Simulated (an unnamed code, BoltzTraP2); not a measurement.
# Carriers in Sr2SeO (invented, alpha-NaFeO2 type), part 3 of 4

Aim: where do the bands of Sr2SeO (invented, alpha-NaFeO2 type) have their extrema, how heavy are electrons and holes, and what Seebeck coefficient follows?

unnamed code; DFT PBEsol, scalar-relativistic, plane waves, PAW.

So far, gap on the ground-state mesh (eV): step 2 (a first look on a coarse mesh) 1.99; step 3 (relaxing cell and atoms) 1.79; step 4 (relaxing cell and atoms, k-mesh 9×9×9, smearing width 0.02 eV) 1.82. The relaxed cell has a = 3.965, c = 19.928 Å (conventional setting).

### Step 5. Tight relaxation

The runs that follow take small differences, which need a base closer to rest than an ordinary relaxation gives.

The input, input.yaml:

```yaml
crystal:
  lattice:
    - [1.9825447526, 1.1446229136, 6.6425083671]
    - [-1.9825447526, 1.1446229136, 6.6425083671]
    - [0.0, -2.2892453261, 6.6425084534]
  atoms:
    - { symbol: O, position: [1.0, 0.0, 0.0] }
    - { symbol: Se, position: [0.5, 0.5, 0.5] }
    - { symbol: Sr, position: [0.2634344076, 0.2634344076, 0.2634344076] }
    - { symbol: Sr, position: [0.7365655924, 0.7365655924, 0.7365655924] }
kpoints:
  mp_grid: { grid: [9, 9, 9] }
hamiltonian:
  xc: pbesol
scf:
  occupations: { method: fixed }
output:
  forces: true
  stress: true
  eigenvalues: true
  write_density: true
  write_potential: true
  elf: true
  volumetric_format: npy
relax:
  adjacent_minimum: "off"
  f_tol: 0.001
  max_steps: 60
  cell: { stress_tol: 0.01 }
```

Run with:

```sh
$ dft run input.yaml --threads 2 --pin off --max-ram 5120MiB --backend cpu --events-out ev --progress --plain --runs-dir out
```

Numbers of over 12 decimals in the logs are rounded to 6 here.

Log:

```text
[...]
Crystal: 4 atoms, lattice volume = 90.442 Å³
Basis set: ecut = 420 eV, 1775 PW (Γ), FFT grids on a1−a2, a2, −a2+a3, exchange–correlation on 54×96×54 points (8 copies of the dense FFT grid, shifted against one another)
Bands: 26, of which v1, the nominal top of the filled ones, is band 21 counted from 1 (20 counted from 0)
Symmetry: 12 space group operations
[...]
k-points: 85 of 729
[...]
SCF iter   1: F=—  HF=-12976.086736 eV  |F-HF|=—  |Δ(HF+E_count)|=         —  Δρ=1.01e-2  dr2=9.54e-2  ethr=1.77e-3  ⟨swp⟩=5.9  Hψ=9862  notcnv=0  defer=186
[...]
SCF iter   7: F=-12976.067882 eV  HF=-12976.067882 eV  |F-HF|=2.62e-8  |Δ(HF+E_count)|=   5.42e-8  Δρ=6.73e-6  dr2=4.13e-8  ethr=2.38e-10  ⟨swp⟩=18.5  Hψ=22235  notcnv=0
SCF 1 converged in 7 iterations: F = -12976.067882 eV  dr2 = 4.13e-8
  Residual-converged pass: ⟨swp⟩=1.0  Hψ=2550  notcnv=0  max |occ|·‖R‖ = 7.1e-9 eV (tolerance 1.0e-8 eV)  dr2=4.13e-8  dr2_onsite=4.77e-9  max |Δocc| = 0.0e0
[...]
relax step   1: F+E_penalty+E_count = -12976.06788153 eV  Δ(F+E_penalty+E_count) = +0.000e0 eV  max|allowed force component| = 4.260e-3 eV/Å  Δτ_max = 0.0000 Å  P = -0.001 GPa  Ω = 90.442 Å³  (7 SCF iters, dr2 threshold 1.00e-7 eV, accepted)
Crystal: 4 atoms, lattice volume = 90.420 Å³
[...]
SCF iter   6: F=-12976.067882 eV  HF=-12976.067882 eV  |F-HF|=2.76e-10  |Δ(HF+E_count)|=  1.82e-10  Δρ=8.69e-7  dr2=3.86e-10  ethr=2.70e-12  ⟨swp⟩=13.1  Hψ=17599  notcnv=0
SCF 2 converged in 6 iterations: F = -12976.067882 eV  dr2 = 3.86e-10
relax step   2: F+E_penalty+E_count = -12976.06788230 eV  Δ(F+E_penalty+E_count) = -7.629e-7 eV  max|allowed force component| = 1.559e-2 eV/Å  Δτ_max = 0.0017 Å  P = +0.001 GPa  Ω = 90.420 Å³  energy of the carried Pulay correction = +2.026e-5 eV  (6 SCF iters, dr2 threshold 1.13e-9 eV, rejected (line search))
Crystal: 4 atoms, lattice volume = 90.437 Å³
[...]
SCF iter   8: F=-12976.067888 eV  HF=-12976.067888 eV  |F-HF|=0.00e0  |Δ(HF+E_count)|=  1.82e-12  Δρ=1.82e-8  dr2=3.10e-13  ethr=1.00e-12  ⟨swp⟩=11.0  Hψ=14971  notcnv=0
SCF 3 converged in 8 iterations: F = -12976.067888 eV  dr2 = 3.10e-13
relax step   3: F+E_penalty+E_count = -12976.06788775 eV  Δ(F+E_penalty+E_count) = -6.214e-6 eV  max|allowed force component| = 6.588e-6 eV/Å  Δτ_max = 0.0004 Å  P = +0.000 GPa  Ω = 90.437 Å³  energy of the carried Pulay correction = +4.630e-6 eV  (8 SCF iters, accepted)
[...]
SCF iter   7: F=-12976.067884 eV  HF=-12976.067884 eV  |F-HF|=1.82e-12  |Δ(HF+E_count)|=  1.82e-12  Δρ=5.25e-8  dr2=1.38e-12  ethr=1.00e-12  ⟨swp⟩=13.8  Hψ=14303  notcnv=0
SCF 4 converged in 7 iterations: F = -12976.067884 eV  dr2 = 1.38e-12
relax step   4: F+E_penalty+E_count = -12976.06788435 eV  Δ(F+E_penalty+E_count) = +3.396e-6 eV  max|allowed force component| = 6.542e-6 eV/Å  Δτ_max = 0.0000 Å  P = +0.000 GPa  Ω = 90.437 Å³  stress off target by 1.76e-3 GPa  SCF on the basis re-selected at this cell (its energy is not comparable with the rows above)  (7 SCF iters)
[...]
SCF converged after 7 iterations
Free energy (F): -12976.067884 eV
[...]
Internal energy: -12976.067884 eV  (E = F + TS)
E sigma→0 (E₀):  -12976.067884 eV
Fermi energy:    8.197690 eV
[...]
--- Stress (GPa, compression-positive) ---
       -0.000816       0.000000       0.000000
        0.000000      -0.000816       0.000000
        0.000000       0.000000       0.001765
  P = ⅓ Tr σ = 0.0000 GPa (0.000 kbar)
--- Band table (eV; the first three rows and the last of 85) ---
  k-point 0: bands = [... 17 lower, 6.0560, 7.3390, 8.1977, 8.1977, 10.4599, 12.3548, 12.3548, 12.3602, ... 1 higher]
  k-point 1: bands = [... 17 lower, 6.0846, 7.1910, 7.6588, 8.0838, 10.8266, 12.0524, 12.6664, 12.7846, ... 1 higher]
  k-point 2: bands = [... 17 lower, 6.1494, 6.7282, 7.0544, 7.8427, 11.3933, 11.6457, 12.8970, 13.3026, ... 1 higher]
  k-point 84: bands = [... 17 lower, 6.1531, 6.4972, 7.6416, 7.9287, 11.3164, 12.1726, 12.7707, 13.0713, ... 1 higher]
--- Relaxed structure (3 steps of the walk, 2 accepted, 1 SCFs on fresh bases) ---
[...]
cell:  # Å, volume = 90.4368 Å³
    - [1.982491, 1.144592, 6.642507]
    - [-1.982491, 1.144592, 6.642507]
    - [0, -2.289183, 6.642507]
  atoms:
    - { symbol: O, position: [1.0, -1.1102230246251565e-16, -5.551115123125783e-17] }
    - { symbol: Se, position: [0.5, 0.5, 0.500000] }
    - { symbol: Sr, position: [0.263453, 0.263453, 0.263453] }
    - { symbol: Sr, position: [0.736547, 0.736547, 0.736547] }
```

Wall time 21 s (2 threads of Arm Neoverse V2, shared host); peak memory 0.47 GiB; 42 s of CPU time.

Little changed from the start: no atom moved by 0.005 Å and no cell edge by 0.1 %.

This step gave:

```yaml
pressure: 4.43e-5 GPa
gap_on_the_ground_state_mesh: 1.818 eV
direct_gap_on_the_ground_state_mesh: 2.262 eV
```

Electrostatic potential energy in the ac plane of the conventional cell at fractional y = 0.000, with atoms of O and Se and Sr within 0.2 Å of it. With pseudopotentials it is smooth inside the atoms' cores, unlike the true potential.

Values in eV, 24 rows by 14 columns, each cell a mean:
```
-19 -10   4  11  10   9   7   7   8   9  11  10  -1 -14
 12  12  11  10   7   5   3   2   4   6   9  11  12  12
 12  12  12  11   9   8   7   7   7   9  10  11  12  12
 12  12  12  12  11  10   9   8   9  10  12  12  12  12
  7   8   9  10  11  10  10  10  10  11  11  10   8   7
-43 -37 -19   0   6   9  11  11  10   8   4  -7 -28 -41
-61 -59 -40  -7   4   8  10  11  10   7   1 -19 -51 -61
 -8  -4   2   6   9  11  12  12  11  10   8   5   0  -6
  9   9  10  10  10   9   9   9   9   9  10  10   9   9
 11  11  10   9   7   5   3   3   4   6   8   9  10  11
  4   5   8   9   9   8   7   7   8   9   9   9   7   4
 -1  -4  -8  -1   9  11  12  12  12  11   6  -6  -7  -3
 -4  -6  -6   2   9  11  11  11  11  11   7  -2  -7  -5
  8   9  10  10   9   7   6   6   6   8   9  10   9   8
 11  10  10   9   7   6   4   4   5   6   8   9  10  10
  8   9   9  10  10  10  10  10  10  10  10   9   9   8
-21 -15  -3   4   8  10  12  12  11  10   7   2  -8 -18
-63 -62 -45  -8   4   8  10  11  10   7   0 -22 -56 -63
-30 -24  -9   3   7  10  11  11  11   9   6  -1 -16 -28
  9  10  10  11  11  10   9   9  10  11  11  11  10   9
 13  13  12  12  11  10   9   8   9  10  12  12  12  13
 12  12  11  10   9   7   6   6   6   8   9  11  12  12
 12  12  12  10   8   5   3   3   4   6   9  11  12  12
-31 -19   0  11  11   9   8   8   8  10  11   9  -8 -25
```
Columns run along a (4.0 Å; values clipped at the 3rd and 97th percentile), rows up along c (19.9 Å), edges of the conventional cell, whose origin can differ from the input's. Atoms in or near the plane, at fractional coordinates: O at (0.00, 0.00), Se at (0.00, 0.50), Sr at (0.00, 0.26), Sr at (0.00, 0.74).

ELF in the ac plane of the conventional cell at fractional y = 0.000, with atoms of O and Se and Sr within 0.2 Å of it. It is the smooth field of the valence electrons, not physical close to the nuclei.

Ten even steps from '_' (0.03) to '@' (0.81), each cell a mean:
```
%%@@%%**::________..--##@@%%
==--..____..----::..__..::--
________..::::::::....______
____..==**%%%%%%%%##**--..__
......::++##%%%%%%**==::....
%%%%%%++....----::..--**%%%%
==##@@%%::____..____==@@@@**
**++--....--==++--::..::==**
________......::....________
::::..____..::--::..____..::
@@%%##++::..__......--**%%%%
==**@@@@%%++..__--**@@@@%%++
**##@@@@##==..__::**%%@@%%##
%%##**--............::==##%%
....______..::::::________..
________..::::::::....______
####++::..::--==--....==**##
--##@@%%--__________++@@@@++
%%##**--..::==++--::::++##%%
____..--**%%@@@@%%##++::____
____..==**########**++::..__
__________..::::....________
++++--..__..----::..__::==++
##@@@@##--________..++%%@@%%
```
Columns run along a (4.0 Å), rows up along c (19.9 Å), edges of the conventional cell, whose origin can differ from the input's. Atoms in or near the plane, at fractional coordinates: O at (0.00, 0.00), Se at (0.00, 0.50), Sr at (0.00, 0.26), Sr at (0.00, 0.74).

Valence density in the ac plane of the conventional cell at fractional y = 0.000, with atoms of O and Se and Sr within 0.2 Å of it. It is the smooth field of the valence electrons, not physical close to the nuclei.

Values in e/Å³, 24 rows by 14 columns, each cell a mean:
```
 3  2  1  0  0  0  0  0  0  0  0  0  1  3
 0  0  0  0  0  0  0  0  0  0  0  0  0  0
 0  0  0  0  0  0  0  0  0  0  0  0  0  0
 0  0  0  0  0  0  0  0  0  0  0  0  0  0
 0  0  0  0  0  0  0  0  0  0  0  0  0  0
 2  2  1  0  0  0  0  0  0  0  0  1  1  2
 2  2  2  1  0  0  0  0  0  0  0  1  2  2
 1  1  0  0  0  0  0  0  0  0  0  0  0  1
 0  0  0  0  0  0  0  0  0  0  0  0  0  0
 0  0  0  0  0  0  0  0  0  0  0  0  0  0
 0  0  0  0  0  0  0  0  0  0  0  0  0  0
19  9  2  1  0  0  0  0  0  0  0  1  4 13
11  5  1  1  0  0  0  0  0  0  0  1  2  8
 0  0  0  0  0  0  0  0  0  0  0  0  0  0
 0  0  0  0  0  0  0  0  0  0  0  0  0  0
 0  0  0  0  0  0  0  0  0  0  0  0  0  0
 1  1  1  0  0  0  0  0  0  0  0  0  1  1
 2  3  2  1  0  0  0  0  0  0  0  1  2  2
 1  1  1  0  0  0  0  0  0  0  0  0  1  1
 0  0  0  0  0  0  0  0  0  0  0  0  0  0
 0  0  0  0  0  0  0  0  0  0  0  0  0  0
 0  0  0  0  0  0  0  0  0  0  0  0  0  0
 0  0  0  0  0  0  0  0  0  0  0  0  0  0
 5  3  1  0  0  0  0  0  0  0  0  1  2  4
```
Columns run along a (4.0 Å), rows up along c (19.9 Å), edges of the conventional cell, whose origin can differ from the input's. Atoms in or near the plane, at fractional coordinates: O at (0.00, 0.00), Se at (0.00, 0.50), Sr at (0.00, 0.26), Sr at (0.00, 0.74).

### Step 6. Band mesh and path

A mesh of 18×18×18 points at fixed density shows where the extrema lie and feeds the interpolation.

The input, input.yaml:

```yaml
crystal:
  lattice:
    - [1.9824907714, 1.1445917475, 6.642506815]
    - [-1.9824907714, 1.1445917475, 6.642506815]
    - [0.0, -2.2891829941, 6.6425069013]
  atoms:
    - { symbol: O, position: [1.0, 0.0, 0.0] }
    - { symbol: Se, position: [0.5, 0.5, 0.5] }
    - { symbol: Sr, position: [0.2634526532, 0.2634526532, 0.2634526532] }
    - { symbol: Sr, position: [0.7365473468, 0.7365473468, 0.7365473468] }
kpoints:
  mp_grid: { grid: [9, 9, 9] }
  band_path:
    path:
      - [[0.0, 0.0, 0.0], [0.5, 0.5, 0.5], [0.81353878, 0.18646122, 0.5]]
      - [[0.5, -0.18646122, 0.18646122], [0.5, 0.0, 0.0], [0.0, 0.0, 0.0], [0.34323061, -0.34323061, 0.0]]
      - [[0.65676939, 0.0, 0.34323061], [0.5, 0.0, 0.5], [0.0, 0.0, 0.0]]
    npoints: 8
hamiltonian:
  xc: pbesol
scf:
  occupations: { method: gaussian, width: 0.01 }
  n_extra_bands: 10
output:
  eigenvalues: true
  boltztrap: { nscf_kmesh: [18, 18, 18] }
checkpoint:
  read: start.run
  write: ck
  compress: false
  write_wavefunctions: false
  write_every: 100000
```

Log:

```text
Warning: checkpoint.read: basis.xc_grid differs: saved 2, current 1 (points along each axis for each point of the dense box; where the key is left out runs that use forces, runs that use the stress, dielectric runs by a finite field, finite-displacement phonons, runs of phonons.displacement_patterns under a GGA or a meta-GGA, phonons by method: dfpt, dielectric runs by the response, runs on support functions, runs on [...]
Warning: checkpoint.read: basis.fft_grid_basis: the saved state records [[1, -1, 0], [0, 1, 0], [0, -1, 1]]; without it this run's FFT boxes would lie on [[1, 0, -1], [0, 1, -1], [0, 0, 1]]; this run lays them on the saved basis, on which the saved density and orbitals are stored
[...]
Crystal: 4 atoms, lattice volume = 90.437 Å³
Basis set: ecut = 420 eV, 1775 PW (Γ), FFT grids on a1−a2, a2, −a2+a3
Bands: 31, of which v1, the nominal top of the filled ones, is band 21 counted from 1 (20 counted from 0)
Symmetry: 12 space group operations
[...]
k-points: 85 of 729
[...]
SCF iter   7: F=-12976.067902 eV  HF=-12976.067902 eV  |F-HF|=0.00e0  |Δ(HF+E_count)|=  1.82e-12  Δρ=9.54e-9  dr2=6.79e-14  ethr=1.00e-12  ⟨swp⟩=1.0  Hψ=5610  notcnv=0
SCF 1 converged in 7 iterations: F = -12976.067902 eV  dr2 = 6.79e-14
[...]
NSCF: frozen V_eff on 59 k-points
[...]
SCF converged after 7 iterations
Free energy (F): -12976.067902 eV
[...]
Internal energy: -12976.067902 eV  (E = F + TS)
E sigma→0 (E₀):  -12976.067902 eV
Fermi energy:    9.106911 eV
[...]
--- Band table (eV; the first three rows and the last of 85) ---
  k-point 0: bands = [... 17 lower, 6.0561, 7.3390, 8.1977, 8.1977, 10.4600, 12.3548, 12.3548, 12.3602, ... 6 higher]
  k-point 1: bands = [... 17 lower, 6.0846, 7.1910, 7.6588, 8.0839, 10.8266, 12.0524, 12.6664, 12.7846, ... 6 higher]
  k-point 2: bands = [... 17 lower, 6.1494, 6.7282, 7.0544, 7.8427, 11.3933, 11.6458, 12.8970, 13.3026, ... 6 higher]
  k-point 84: bands = [... 17 lower, 6.1531, 6.4972, 7.6416, 7.9287, 11.3164, 12.1727, 12.7707, 13.0713, ... 6 higher]
```

Wall time 28 s (2 threads); peak memory 0.89 GiB; 55 s of CPU time.

The electronic bands at the labelled points (eV, zero at the Fermi level of the run; v1 is the highest filled band, c1 the lowest empty one):

```
     point     v4     v3     v2     v1    c1    c2    c3    c4
         Γ  -3.05  -1.77  -0.91  -0.91  1.35  3.25  3.25  3.25
   halfway  -3.01  -2.36  -1.02  -1.02  1.98  2.94  3.48  3.48
         T  -2.96  -2.96  -1.14  -1.14  2.30  3.29  3.93  3.93
   halfway  -2.92  -2.23  -2.21  -1.63  1.92  2.74  3.33  4.44
        H2  -2.79  -2.60  -2.56  -2.52  2.52  3.44  3.76  4.95
jump to H0  -2.79  -2.60  -2.56  -2.52  2.52  3.44  3.76  4.95
   halfway  -2.90  -2.71  -2.44  -2.15  2.60  2.90  4.00  4.62
         L  -2.86  -2.71  -2.60  -1.62  2.13  2.41  3.91  5.23
   halfway  -2.94  -2.50  -2.14  -1.32  2.31  2.56  3.68  4.30
         Γ  -3.05  -1.77  -0.91  -0.91  1.35  3.25  3.25  3.25
   halfway  -2.86  -2.57  -2.34  -1.63  2.68  2.77  3.80  3.94
        S0  -2.78  -2.65  -2.55  -2.51  2.58  3.48  3.75  4.84
jump to S2  -2.78  -2.65  -2.55  -2.51  2.58  3.48  3.75  4.84
   halfway  -2.80  -2.75  -2.25  -2.11  1.52  3.87  4.06  5.31
         F  -2.88  -2.77  -2.08  -1.51  0.87  4.17  4.25  4.86
   halfway  -2.90  -2.54  -2.31  -1.41  2.11  3.19  3.55  4.24
         Γ  -3.05  -1.77  -0.91  -0.91  1.35  3.25  3.25  3.25
```

The path shows an indirect gap of 1.78 eV (valence top at Γ, conduction bottom at F). The least direct gap is 2.26 eV.

### Step 7. Curvature at the band edges

Central differences along 13 directions give the curvature at each extremum. Two step lengths are used, which the caption names.

input.yaml, the sections that differ from step 6:

```yaml
kpoints:
  mp_grid: { grid: [9, 9, 9] }
output:
  eigenvalues: true
  eigenstates:
    kpoints:
      - [0.0, -0.5, -0.5]
      - [0.002524186, -0.502524186, -0.5]
      - [0.001457339, -0.498542661, -0.502914678]
      - [0.008457502, -0.491542498, -0.491542498]
      - [0.002815363, -0.500754374, -0.502060989]
      - [0.000754374, -0.502815363, -0.497939011]
      - [0.007765226, -0.495804512, -0.494019643]
      - [-0.004195488, -0.507765226, -0.505980357]
      [... 151 more points cut here ...]
# crystal, hamiltonian, scf, checkpoint: as in step 6
```

Log:

```text
[...]
Crystal: 4 atoms, lattice volume = 90.437 Å³
Basis set: ecut = 420 eV, 1775 PW (Γ), FFT grids on a1−a2, a2, −a2+a3
Bands: 31, of which v1, the nominal top of the filled ones, is band 21 counted from 1 (20 counted from 0)
Symmetry: 12 space group operations
[...]
k-points: 85 of 729
[...]
SCF iter   7: F=-12976.067902 eV  HF=-12976.067902 eV  |F-HF|=0.00e0  |Δ(HF+E_count)|=  1.82e-12  Δρ=9.54e-9  dr2=6.79e-14  ethr=1.00e-12  ⟨swp⟩=1.0  Hψ=5610  notcnv=0
SCF 1 converged in 7 iterations: F = -12976.067902 eV  dr2 = 6.79e-14
[...]
SCF converged after 7 iterations
Free energy (F): -12976.067902 eV
[...]
Internal energy: -12976.067902 eV  (E = F + TS)
E sigma→0 (E₀):  -12976.067902 eV
Fermi energy:    9.106911 eV
[...]
--- Band table (eV; the first three rows and the last of 85) ---
  k-point 0: bands = [... 17 lower, 6.0561, 7.3390, 8.1977, 8.1977, 10.4600, 12.3548, 12.3548, 12.3602, ... 6 higher]
  k-point 1: bands = [... 17 lower, 6.0846, 7.1910, 7.6588, 8.0839, 10.8266, 12.0524, 12.6664, 12.7846, ... 6 higher]
  k-point 2: bands = [... 17 lower, 6.1494, 6.7282, 7.0544, 7.8427, 11.3933, 11.6458, 12.8970, 13.3026, ... 6 higher]
  k-point 84: bands = [... 17 lower, 6.1531, 6.4972, 7.6416, 7.9287, 11.3164, 12.1727, 12.7707, 13.0713, ... 6 higher]
```

It took 11 s on 2 threads; peak memory 0.46 GiB; 23 s of CPU time.

Numbers from this step:

* gap: 1.776 eV
* least direct gap at the extrema: 2.262 eV

Principal masses from central differences at 0.008 and 0.03 1/Å; none where several bands meet, where no mass tensor could be fitted or where the gap at the point is too small for a parabola. Band extrema:

```csv
band,point,k1,k2,k3,valleys in the zone,degeneracy,E - E_VBM (eV),direct gap there (eV),m1 (m_e),m2 (m_e),m3 (m_e),DOS mass of one valley (m_e),conductivity mass (m_e),non-parabolicity (1/eV)
conduction,F,0,-0.5,-0.5,3,1,1.776,2.373,0.285,0.366,1.36,0.521,0.43,-
conduction,Γ,0,0,0,1,1,2.262,2.262,0.25,0.334,0.334,0.303,0.3,-
valence,Γ,0,0,0,1,2,0,2.262,-,-,-,-,-,-
```

Cartesian directions of the cell. Directional masses, by row:

| band | point | branch from the edge | offset from the edge (eV) | m along 100 (m_e) | m along 010 (m_e) | m along 001 (m_e) | m along 110 (m_e) | m along 101 (m_e) | m along 011 (m_e) | m along 111 (m_e) |
| --- | --- | --- | --- | --- | --- | --- | --- | --- | --- | --- |
| conduction | F | 1 | 0 | 0.512 | 0.334 | 0.492 | 0.635 | 0.856 | 0.491 | 1.16 |
| conduction | Γ | 1 | 0 | 0.334 | 0.334 | 0.25 | 0.334 | 0.286 | 0.286 | 0.3 |
| valence | Γ | 1 | 0 | 1.16 | 1.16 | 1.52 | 1.16 | 1.37 | 0.988 | 1.61 |
| valence | Γ | 2 | 0 | 0.224 | 0.224 | 1.52 | 0.224 | 0.385 | 0.433 | 0.297 |

Band alignment, in eV, zero at the valence-band maximum:

```csv
,energy (eV)
conduction F,1.78
conduction Γ,2.26
valence Γ,0.00
valence Γ,0.00
```

The refined gap is 1.776 eV, 43 meV under the value on the ground-state mesh, which misses an extremum.

(Continued in part 4 of 4.)

[Launcher and loader lines and one remark on files are left out of these logs.]

[Logs are printed without paths, hosts, clocks, repeated set-up lines and the standing remarks that a program may print on its own settings, such as how far it seeks lower states.]

[Hosts, paths, dates, database ids (printed as entryN), source tags and the programs' standing remarks are cut or masked in the printed files.]
